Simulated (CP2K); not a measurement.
Two runs for the Si L₂,₃ edge of fluorosilane. Run A: CP2K XAS_TDP, all-electron GAPW, PBEh(45%), aug-pc-2, TDA, ZORA, spin–orbit coupling. Run B differs in one setting.

First lines with a strength over 0.0003. A:

```tsv
atom	energy (eV)	states	strength, one atom
Si2 (bonded to F and 3 H)	100.44	3	0.0003
	100.60	2	0.0055
	100.76	1	0.0018
	101.15	2	0.0059
	101.39	1	0.0051
```

B:

```tsv
atom	energy (eV)	states	strength, one atom
Si2 (bonded to F and 3 H)	103.93	2	0.0054
	104.08	1	0.0017
	104.48	2	0.0057
	104.72	1	0.0050
	105.64	1	0.0006
```

**Question.** Which was it: the functional, GW2X switched on, the basis?

GW2X switched on. GW2X shifts the lines nearly together; each 2p level gets its own shift. The lowest line over the strength cut lies at 103.93 eV, against 100.44 eV (PBEh(45%), aug-pc-2).

Measured cost of the runs behind these results (CP2K, core-level spectrum, PBEh(45%), all-electron, FH3Si, 5 atoms, basis aug-pc-2):

| hardware | wall time |
| --- | --- |
| 2 threads of Arm Neoverse V1, shared host | 2.2 min |
| 2 threads of Arm Neoverse V1, overloaded host | 2 min |

[Banner, clock and machine lines of the logs are left out without a mark of their own.]

[Logs are printed without paths, hosts, clocks, repeated set-up lines and the standing remarks that a program may print on its own settings, such as how far it seeks lower states.]

[Hosts, paths, dates, database ids (printed as entryN), source tags and the programs' standing remarks are cut or masked in the printed files.]
